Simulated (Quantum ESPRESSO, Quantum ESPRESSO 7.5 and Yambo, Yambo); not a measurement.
# CdCl2 (1T monolayer): G0W0 with Yambo, start to end

Aim: the G0W0 gap of CdCl2 (1T monolayer) on PBE, step by step.

Calculated with Quantum ESPRESSO 7.5 and Yambo 5.3.0; PBE and many-body steps on it, plane waves.

## 1. The starting structure

The cell holds 3 atoms: 1 Cd and 2 Cl. Cell: a = 3.905 Å, b = 3.905 Å, c = 15.000 Å, α = 90.0°, β = 90.0°, γ = 120.0°. Vacuum lies along c.

The structure was relaxed with PBE. The runs that relaxed it are not among those shown.

## 2. Ground state

This step: Quantum ESPRESSO 7.5; DFT, PBE, plane waves, norm-conserving pseudopotentials.

The ground-state density comes first.

Input file pw.in:

```
&control
  calculation = 'scf'
  prefix = 'x'
  outdir = 'o'
  pseudo_dir = 'pseudo'
/
&system
  ibrav = 0
  nat = 3
  ntyp = 2
  ecutwfc = 94.0
  nbnd = 22
  force_symmorphic = .true.
/
&electrons
  conv_thr = 1e-10
  electron_maxstep = 80
  mixing_beta = 0.5
/
ATOMIC_SPECIES
  Cd 112.41 Cd.upf
  Cl 35.45 Cl.upf
CELL_PARAMETERS angstrom
  3.9045646920 -0.0000000000 0.0000000000
  -1.9522823460 3.3814522140 0.0000000000
  0.0000000000 0.0000000000 15.0000000000
ATOMIC_POSITIONS crystal
  Cd 0.0000000000 0.0000000000 0.5000000000
  Cl 0.3333333333 0.6666666667 0.5957725174
  Cl 0.6666666667 0.3333333333 0.4042274826
K_POINTS automatic
  9 9 1 0 0 0
```

Run with:

```console
$ OMP_NUM_THREADS=1 mpirun -n 4 pw.x -nk 4 -in pw.in > pw.out
```

Log:

```text
Program PWSCF v.7.5 starts

     This program is part of the open-source Quantum ESPRESSO suite
     for quantum simulation of materials; please cite
         "P. Giannozzi et al., J. Phys.:Condens. Matter 21 395502 (2009);
         "P. Giannozzi et al., J. Phys.:Condens. Matter 29 465901 (2017);
         "P. Giannozzi et al., J. Chem. Phys. 152 154105 (2020);
     in publications or presentations arising from this work. More details at
     Message from routine setup:
     using ibrav=0 with symmetry is DISCOURAGED, use correct ibrav instead

     G-vector sticks info

     bravais-lattice index     =            0
     lattice parameter (alat)  =       7.3786  a.u.
     unit-cell volume          =    1336.4839 (a.u.)^3
     number of atoms/cell      =            3
     number of atomic types    =            2
     number of electrons       =        34.00
     number of Kohn-Sham states=           22
     kinetic-energy cutoff     =      94.0000  Ry
     charge density cutoff     =     376.0000  Ry
     scf convergence threshold =      1.0E-10
     mixing beta               =       0.5000
     number of iterations used =            8  plain     mixing
     Exchange-correlation= PBE
                           (   1   4   3   4   0   0   0)

     celldm(1)=   7.378558  celldm(2)=   0.000000  celldm(3)=   0.000000
     celldm(4)=   0.000000  celldm(5)=   0.000000  celldm(6)=   0.000000

     crystal axes: (cart. coord. in units of alat)
               a(1) = (   1.000000  -0.000000   0.000000 )
               a(2) = (  -0.500000   0.866025   0.000000 )
               a(3) = (   0.000000   0.000000   3.841657 )

     reciprocal axes: (cart. coord. in units 2 pi/alat)
               b(1) = (  1.000000  0.577350 -0.000000 )
               b(2) = (  0.000000  1.154701 -0.000000 )
               b(3) = ( -0.000000 -0.000000  0.260304 )
     Pseudo is Norm-conserving + core correction, Zval = 20.0
     Generated using ONCVPSP code by D. R. Hamann
     Using radial grid of 1368 points,  6 beta functions with:
     Pseudo is Norm-conserving + core correction, Zval =  7.0
     Generated using ONCVPSP code by D. R. Hamann
     Using radial grid of 1028 points,  6 beta functions with:
     Cd               20.00   112.41000     Cd( 1.00)
     Cl                7.00    35.45000     Cl( 1.00)

     12 Sym. Ops., with inversion, found

   Cartesian axes

     site n.     atom                  positions (alat units)
         1        Cd     tau(   1) = (   0.0000000   0.0000000   1.9208287  )
         2        Cl     tau(   2) = (  -0.0000000   0.5773503   2.2887539  )
         3        Cl     tau(   3) = (   0.5000000   0.2886751   1.5529035  )

     number of k points=    12
                       cart. coord. in units 2pi/alat
        k(    1) = (   0.0000000   0.0000000   0.0000000), wk =   0.0246914
        k(    2) = (   0.0000000   0.1283001   0.0000000), wk =   0.1481481
        k(    3) = (   0.0000000   0.2566001   0.0000000), wk =   0.1481481
        k(    4) = (   0.0000000   0.3849002   0.0000000), wk =   0.1481481
        k(    5) = (   0.0000000   0.5132002   0.0000000), wk =   0.1481481
        k(    6) = (   0.1111111   0.1924501   0.0000000), wk =   0.1481481
        k(    7) = (   0.1111111   0.3207501   0.0000000), wk =   0.2962963
        k(    8) = (   0.1111111   0.4490502   0.0000000), wk =   0.2962963
        k(    9) = (   0.1111111   0.5773503   0.0000000), wk =   0.1481481
        k(   10) = (   0.2222222   0.3849002   0.0000000), wk =   0.1481481
        k(   11) = (   0.2222222   0.5132002   0.0000000), wk =   0.2962963
        k(   12) = (   0.3333333   0.5773503   0.0000000), wk =   0.0493827

     Dense  grid:   164551 G-vectors     FFT dimensions: (  45,  45, 180)

     Initial potential from superposition of free atoms

     starting charge      33.9997, renormalised to      34.0000
     Starting wfcs are   18 randomized atomic wfcs +    4 random wfcs

     per-process dynamical memory:   112.0 Mb

     Self-consistent Calculation

     iteration #  1     ecut=    94.00 Ry     beta= 0.50

     Threshold (ethr) on eigenvalues was too large:
     Diagonalizing with lowered threshold

     total energy              =    -416.46178813 Ry
     estimated scf accuracy    <       0.15149325 Ry

     iteration #  2     ecut=    94.00 Ry     beta= 0.50

     total energy              =    -416.50068752 Ry
     estimated scf accuracy    <       0.02376433 Ry

     iteration #  3     ecut=    94.00 Ry     beta= 0.50

     total energy              =    -416.50465540 Ry
     estimated scf accuracy    <       0.00174795 Ry

     iteration #  4     ecut=    94.00 Ry     beta= 0.50

     total energy              =    -416.50487415 Ry
     estimated scf accuracy    <       0.00012928 Ry

     iteration #  5     ecut=    94.00 Ry     beta= 0.50

     total energy              =    -416.50489275 Ry
     estimated scf accuracy    <       0.00001038 Ry

     iteration #  6     ecut=    94.00 Ry     beta= 0.50

     total energy              =    -416.50489418 Ry
     estimated scf accuracy    <       0.00000037 Ry

     iteration #  7     ecut=    94.00 Ry     beta= 0.50

     total energy              =    -416.50489434 Ry
     estimated scf accuracy    <       0.00000002 Ry

     iteration #  8     ecut=    94.00 Ry     beta= 0.50

     total energy              =    -416.50489434 Ry
     estimated scf accuracy    <          9.2E-09 Ry

     iteration #  9     ecut=    94.00 Ry     beta= 0.50

     total energy              =    -416.50489434 Ry
     estimated scf accuracy    <          3.9E-10 Ry

     iteration # 10     ecut=    94.00 Ry     beta= 0.50

     total energy              =    -416.50489434 Ry
     estimated scf accuracy    <          5.5E-10 Ry

     iteration # 11     ecut=    94.00 Ry     beta= 0.50

     End of self-consistent calculation

          k = 0.0000 0.0000 0.0000 ( 20595 PWs)   bands (ev):

  -103.6555 -64.7358 -64.7270 -64.7270 -16.9603 -16.4455  -9.9212  -9.9212
    -9.7349  -9.5406  -9.5406  -6.0193  -4.1112  -4.0961  -4.0961  -3.5898
    -3.5898   0.3138   2.6625   4.1264   4.4000   5.8801

          k = 0.0000 0.1283 0.0000 ( 20603 PWs)   bands (ev):

  -103.6555 -64.7358 -64.7271 -64.7270 -16.9143 -16.4440  -9.8995  -9.8863
    -9.7091  -9.5509  -9.5421  -6.0611  -4.3648  -4.1910  -4.0633  -3.8178
    -3.5972   0.6170   3.0407   4.1827   4.5335   5.2017

          k = 0.0000 0.2566 0.0000 ( 20590 PWs)   bands (ev):

  -103.6555 -64.7358 -64.7274 -64.7271 -16.7931 -16.4416  -9.8544  -9.8001
    -9.6390  -9.5722  -9.5321  -6.2078  -4.9251  -4.4310  -4.2848  -3.9300
    -3.6101   1.1548   3.5661   4.4047   4.9252   5.1937

          k = 0.0000 0.3849 0.0000 ( 20584 PWs)   bands (ev):

     [... further k-points ...]

     highest occupied, lowest unoccupied level (ev):    -3.5898    0.3138

!    total energy              =    -416.50489434 Ry
     estimated scf accuracy    <          4.3E-12 Ry

     The total energy is the sum of the following terms:
     one-electron contribution =   -1075.94489084 Ry
     hartree contribution      =     536.97704646 Ry
     xc contribution           =     -66.40530807 Ry
     ewald contribution        =     188.86825810 Ry

     convergence has been achieved in  11 iterations

     XML data file, charge density, pseudopotentials, collected wavefunctions

=------------------------------------------------------------------------------=
   JOB DONE.
=------------------------------------------------------------------------------=
```

Elapsed: 36 s, on 4 MPI ranks of Arm Neoverse V1, shared host; peak memory 0.76 GiB.

This step gave:

```
total energy               : -5666.8378 eV
gap                        : 3.904 eV
k of the valence top       : 0, 0, 0
k of the conduction bottom : 0, 0, 0
least direct gap           : 3.904 eV
```

The gap is direct, at Γ.

## 3. Bands along the symmetry lines

Levels along a band path, at the cheap level, show where the edges lie and whether the meshes to come will hold them.

Input file pw.in:

```
&control
  calculation = 'bands'
  prefix = 'x'
  outdir = 'o'
  pseudo_dir = 'pseudo'
/
&system
  ibrav = 0
  nat = 3
  ntyp = 2
  ecutwfc = 94.0
  nbnd = 23
  force_symmorphic = .true.
/
&electrons
  conv_thr = 1e-9
  electron_maxstep = 80
  diago_full_acc = .true.
  diago_thr_init = 5e-6
/
ATOMIC_SPECIES
  Cd 112.41 Cd.upf
  Cl 35.45 Cl.upf
CELL_PARAMETERS angstrom
  3.9045646920 -0.0000000000 0.0000000000
  -1.9522823460 3.3814522140 0.0000000000
  0.0000000000 0.0000000000 15.0000000000
ATOMIC_POSITIONS crystal
  Cd 0.0000000000 0.0000000000 0.5000000000
  Cl 0.3333333333 0.6666666667 0.5957725174
  Cl 0.6666666667 0.3333333333 0.4042274826
K_POINTS crystal
  25
  0.00000000 0.00000000 0.00000000 1
  0.06250000 0.00000000 0.00000000 1
  0.12500000 0.00000000 0.00000000 1
  0.18750000 0.00000000 0.00000000 1
  0.25000000 0.00000000 0.00000000 1
  0.31250000 0.00000000 0.00000000 1
  0.37500000 0.00000000 0.00000000 1
  0.43750000 0.00000000 0.00000000 1
  0.50000000 0.00000000 0.00000000 1
  0.47916667 0.04166667 0.00000000 1
  0.45833333 0.08333333 0.00000000 1
  0.43750000 0.12500000 0.00000000 1
  0.41666666 0.16666666 0.00000000 1
  0.39583333 0.20833333 0.00000000 1
  0.37500000 0.25000000 0.00000000 1
  0.35416666 0.29166666 0.00000000 1
  0.33333333 0.33333333 0.00000000 1
  0.29166666 0.29166666 0.00000000 1
  0.25000000 0.25000000 0.00000000 1
  0.20833333 0.20833333 0.00000000 1
  0.16666666 0.16666666 0.00000000 1
  0.12500000 0.12500000 0.00000000 1
  0.08333333 0.08333333 0.00000000 1
  0.04166667 0.04166667 0.00000000 1
  0.00000000 0.00000000 0.00000000 1
```

Log:

```text
[banner, memory and clock lines left out]
Program PWSCF v.7.5 starts

     Atomic positions and unit cell read from directory:
     o/x.save/

     Message from routine setup:
     using ibrav=0 with symmetry is DISCOURAGED, use correct ibrav instead

     G-vector sticks info

     bravais-lattice index     =            0
     lattice parameter (alat)  =       7.3786  a.u.
     unit-cell volume          =    1336.4839 (a.u.)^3
     number of atoms/cell      =            3
     number of atomic types    =            2
     number of electrons       =        34.00
     number of Kohn-Sham states=           23
     kinetic-energy cutoff     =      94.0000  Ry
     charge density cutoff     =     376.0000  Ry
     Exchange-correlation= PBE
                           (   1   4   3   4   0   0   0)

     celldm(1)=   7.378558  celldm(2)=   0.000000  celldm(3)=   0.000000
     celldm(4)=   0.000000  celldm(5)=   0.000000  celldm(6)=   0.000000

     crystal axes: (cart. coord. in units of alat)
               a(1) = (   1.000000  -0.000000   0.000000 )
               a(2) = (  -0.500000   0.866025   0.000000 )
               a(3) = (   0.000000   0.000000   3.841657 )

     reciprocal axes: (cart. coord. in units 2 pi/alat)
               b(1) = (  1.000000  0.577350 -0.000000 )
               b(2) = (  0.000000  1.154701 -0.000000 )
               b(3) = ( -0.000000 -0.000000  0.260304 )
     Pseudo is Norm-conserving + core correction, Zval = 20.0
     Generated using ONCVPSP code by D. R. Hamann
     Using radial grid of 1368 points,  6 beta functions with:
     Pseudo is Norm-conserving + core correction, Zval =  7.0
     Generated using ONCVPSP code by D. R. Hamann
     Using radial grid of 1028 points,  6 beta functions with:
     Cd               20.00   112.41000     Cd( 1.00)
     Cl                7.00    35.45000     Cl( 1.00)

     12 Sym. Ops., with inversion, found

   Cartesian axes

     site n.     atom                  positions (alat units)
         1        Cd     tau(   1) = (   0.0000000   0.0000000   1.9208287  )
         2        Cl     tau(   2) = (  -0.0000000   0.5773503   2.2887539  )
         3        Cl     tau(   3) = (   0.5000000   0.2886751   1.5529035  )

     number of k points=    25
                       cart. coord. in units 2pi/alat
        k(    1) = (   0.0000000   0.0000000   0.0000000), wk =   0.0800000
        k(    2) = (   0.0625000   0.0360844   0.0000000), wk =   0.0800000
        k(    3) = (   0.1250000   0.0721688   0.0000000), wk =   0.0800000
[...]
[... 13 further rows ...]
        k(   24) = (   0.0416667   0.0721688   0.0000000), wk =   0.0800000
        k(   25) = (   0.0000000   0.0000000   0.0000000), wk =   0.0800000

     Dense  grid:   164551 G-vectors     FFT dimensions: (  45,  45, 180)

     The potential is recalculated from file :
     o/x.save/charge-density

     Starting wfcs are   18 randomized atomic wfcs +    5 random wfcs

     Band Structure Calculation

     End of band structure calculation

          k = 0.0000 0.0000 0.0000 ( 20595 PWs)   bands (ev):

  -103.6556 -64.7359 -64.7270 -64.7270 -16.9603 -16.4455  -9.9213  -9.9213
    -9.7349  -9.5407  -9.5407  -6.0193  -4.1112  -4.0961  -4.0961  -3.5898
    -3.5898   0.3138   2.6625   4.1264   4.3999   5.6531   5.6531

          k = 0.0625 0.0361 0.0000 ( 20615 PWs)   bands (ev):

  -103.6556 -64.7359 -64.7270 -64.7270 -16.9454 -16.4450  -9.9140  -9.9100
[...]
-3.5924   0.4182   2.7912   4.1488   4.4425   5.4300   5.7106

          k = 0.1250 0.0722 0.0000 ( 20615 PWs)   bands (ev):

[...]
-3.5988   0.6852   3.1267   4.1912   4.5686   5.1518   5.8644

[...]
k = 0.0417 0.0722 0.0000 ( 20613 PWs)   bands (ev):

[...]
-3.5985   0.4512   2.8325   4.1553   4.4566   5.3811   5.7291

          k = 0.0000 0.0000 0.0000 ( 20595 PWs)   bands (ev):

  -103.6556 -64.7359 -64.7270 -64.7270 -16.9603 -16.4455  -9.9213  -9.9213
    -9.7349  -9.5407  -9.5407  -6.0193  -4.1112  -4.0961  -4.0961  -3.5898
    -3.5898   0.3138   2.6625   4.1264   4.4000   5.6531   5.6531

     XML data file, pseudopotentials, collected wavefunctions
```

It took 24 s on 4 MPI ranks; peak memory 0.57 GiB.

Numbers from this step:

```
gap                        : 3.904 eV
k of the valence top       : 0, 0, 0
k of the conduction bottom : 0, 0, 0
least direct gap           : 3.904 eV
```

The gap is 3.904 eV, as in the run before at this level.

Electronic bands along the path, in eV, zero at the top of the highest filled band:

| point | band 14 | band 15 | band 16 | band 17 | band 18 | band 19 | band 20 | band 21 |
| --- | --- | --- | --- | --- | --- | --- | --- | --- |
| Γ | -0.51 | -0.51 | 0.00 | 0.00 | 3.90 | 6.25 | 7.72 | 7.99 |
| halfway | -0.91 | -0.79 | -0.31 | -0.02 | 4.84 | 7.16 | 8.18 | 8.65 |
| M | -1.31 | -1.09 | -0.12 | -0.04 | 4.79 | 7.13 | 9.40 | 9.56 |
| halfway | -1.59 | -1.19 | -0.23 | -0.12 | 5.08 | 7.76 | 9.13 | 9.68 |
| K | -1.87 | -1.54 | -0.22 | -0.22 | 5.30 | 8.64 | 8.64 | 9.62 |
| halfway | -1.35 | -0.68 | -0.27 | -0.17 | 5.01 | 7.79 | 7.89 | 8.86 |
| Γ | -0.51 | -0.51 | 0.00 | 0.00 | 3.90 | 6.25 | 7.72 | 7.99 |

## 4. Empty states on the mesh, 6×6×1 mesh, 110 bands

The sums over transitions need many empty states on a uniform mesh; this step solves for them.

Input file pw.in:

```
&control
  calculation = 'nscf'
  prefix = 'x'
  outdir = 'o'
  pseudo_dir = 'pseudo'
/
&system
  ibrav = 0
  nat = 3
  ntyp = 2
  ecutwfc = 94.0
  nbnd = 110
  force_symmorphic = .true.
/
&electrons
  conv_thr = 1e-9
  electron_maxstep = 80
  diago_full_acc = .true.
  diago_thr_init = 5e-6
/
ATOMIC_SPECIES
  Cd 112.41 Cd.upf
  Cl 35.45 Cl.upf
CELL_PARAMETERS angstrom
  3.9045646920 -0.0000000000 0.0000000000
  -1.9522823460 3.3814522140 0.0000000000
  0.0000000000 0.0000000000 15.0000000000
ATOMIC_POSITIONS crystal
  Cd 0.0000000000 0.0000000000 0.5000000000
  Cl 0.3333333333 0.6666666667 0.5957725174
  Cl 0.6666666667 0.3333333333 0.4042274826
K_POINTS automatic
  6 6 1 0 0 0
```

Log:

```text
[banner, memory and clock lines left out]
Program PWSCF v.7.5 starts

     Atomic positions and unit cell read from directory:
     o/x.save/

     Message from routine setup:
     using ibrav=0 with symmetry is DISCOURAGED, use correct ibrav instead

     G-vector sticks info

     bravais-lattice index     =            0
     lattice parameter (alat)  =       7.3786  a.u.
     unit-cell volume          =    1336.4839 (a.u.)^3
     number of atoms/cell      =            3
     number of atomic types    =            2
     number of electrons       =        34.00
     number of Kohn-Sham states=          110
     kinetic-energy cutoff     =      94.0000  Ry
     charge density cutoff     =     376.0000  Ry
     Exchange-correlation= PBE
                           (   1   4   3   4   0   0   0)

     celldm(1)=   7.378558  celldm(2)=   0.000000  celldm(3)=   0.000000
     celldm(4)=   0.000000  celldm(5)=   0.000000  celldm(6)=   0.000000

     crystal axes: (cart. coord. in units of alat)
               a(1) = (   1.000000  -0.000000   0.000000 )
               a(2) = (  -0.500000   0.866025   0.000000 )
               a(3) = (   0.000000   0.000000   3.841657 )

     reciprocal axes: (cart. coord. in units 2 pi/alat)
               b(1) = (  1.000000  0.577350 -0.000000 )
               b(2) = (  0.000000  1.154701 -0.000000 )
               b(3) = ( -0.000000 -0.000000  0.260304 )
     Pseudo is Norm-conserving + core correction, Zval = 20.0
     Generated using ONCVPSP code by D. R. Hamann
     Using radial grid of 1368 points,  6 beta functions with:
     Pseudo is Norm-conserving + core correction, Zval =  7.0
     Generated using ONCVPSP code by D. R. Hamann
     Using radial grid of 1028 points,  6 beta functions with:
     Cd               20.00   112.41000     Cd( 1.00)
     Cl                7.00    35.45000     Cl( 1.00)

     12 Sym. Ops., with inversion, found

   Cartesian axes

     site n.     atom                  positions (alat units)
         1        Cd     tau(   1) = (   0.0000000   0.0000000   1.9208287  )
         2        Cl     tau(   2) = (  -0.0000000   0.5773503   2.2887539  )
         3        Cl     tau(   3) = (   0.5000000   0.2886751   1.5529035  )

     number of k points=     7
                       cart. coord. in units 2pi/alat
        k(    1) = (   0.0000000   0.0000000   0.0000000), wk =   0.0555556
        k(    2) = (   0.0000000   0.1924501   0.0000000), wk =   0.3333333
        k(    3) = (   0.0000000   0.3849002   0.0000000), wk =   0.3333333
        k(    4) = (   0.0000000  -0.5773503   0.0000000), wk =   0.1666667
        k(    5) = (   0.1666667   0.2886751   0.0000000), wk =   0.3333333
        k(    6) = (   0.1666667   0.4811252   0.0000000), wk =   0.6666667
        k(    7) = (   0.3333333   0.5773503   0.0000000), wk =   0.1111111

     Dense  grid:   164551 G-vectors     FFT dimensions: (  45,  45, 180)

     The potential is recalculated from file :
     o/x.save/charge-density

     Starting wfcs are   18 randomized atomic wfcs +   92 random wfcs

     Band Structure Calculation

     End of band structure calculation

          k = 0.0000 0.0000 0.0000 ( 20595 PWs)   bands (ev):

  -103.6556 -64.7359 -64.7270 -64.7270 -16.9603 -16.4455  -9.9213  -9.9213
    -9.7349  -9.5407  -9.5407  -6.0193  -4.1112  -4.0961  -4.0961  -3.5898
    -3.5898   0.3137   2.6625   4.1264   4.3999   5.6531   5.6531   5.8815
[...]
33.7782  33.8325  33.8325  35.4800  35.7004  35.7004

          k = 0.0000 0.1925 0.0000 ( 20610 PWs)   bands (ev):

[...]
33.8714  34.2048  34.3189  35.0088  35.1307  35.4600

          k = 0.0000 0.3849 0.0000 ( 20584 PWs)   bands (ev):

[...]
29.1284  29.4102  29.7337  30.1749  30.2609  30.3348  30.6888  30.9893
    31.3857  31.5540  31.8123  31.9003  32.2082  32.3705  32.5241  32.9478
    33.0702  33.1167  33.5611  33.6559  34.0147  34.2319

          k = 0.0000-0.5774 0.0000 ( 20568 PWs)   bands (ev):

     [... further k-points ...]

     highest occupied, lowest unoccupied level (ev):    -3.5898    0.3137

     XML data file, pseudopotentials, collected wavefunctions
```

Elapsed: 60 s, on 4 MPI ranks; peak memory 1.1 GiB; 4 min of CPU time.

This step gave:

* gap: 3.904 eV
* k of the valence top: 0, 0, 0
* k of the conduction bottom: 0, 0, 0
* least direct gap: 3.904 eV
* k points computed: 7
* lowest point of the top converged band, above the valence top: 37.53 eV

On this mesh the gap is 3.904 eV.

(Continued in part 2 of 2.)

[Paths, hosts, dates, memory and timing lines, banners, echoed tables and standing remarks are left out of the program output.]

[Logs are printed without paths, hosts, clocks, repeated set-up lines and the standing remarks that a program may print on its own settings, such as how far it seeks lower states.]

[Runs of the session that timed out or met a known fault of the program may be left out.]

[Hosts, paths, dates, database ids (printed as entryN), source tags and the programs' standing remarks are cut or masked in the printed files.]
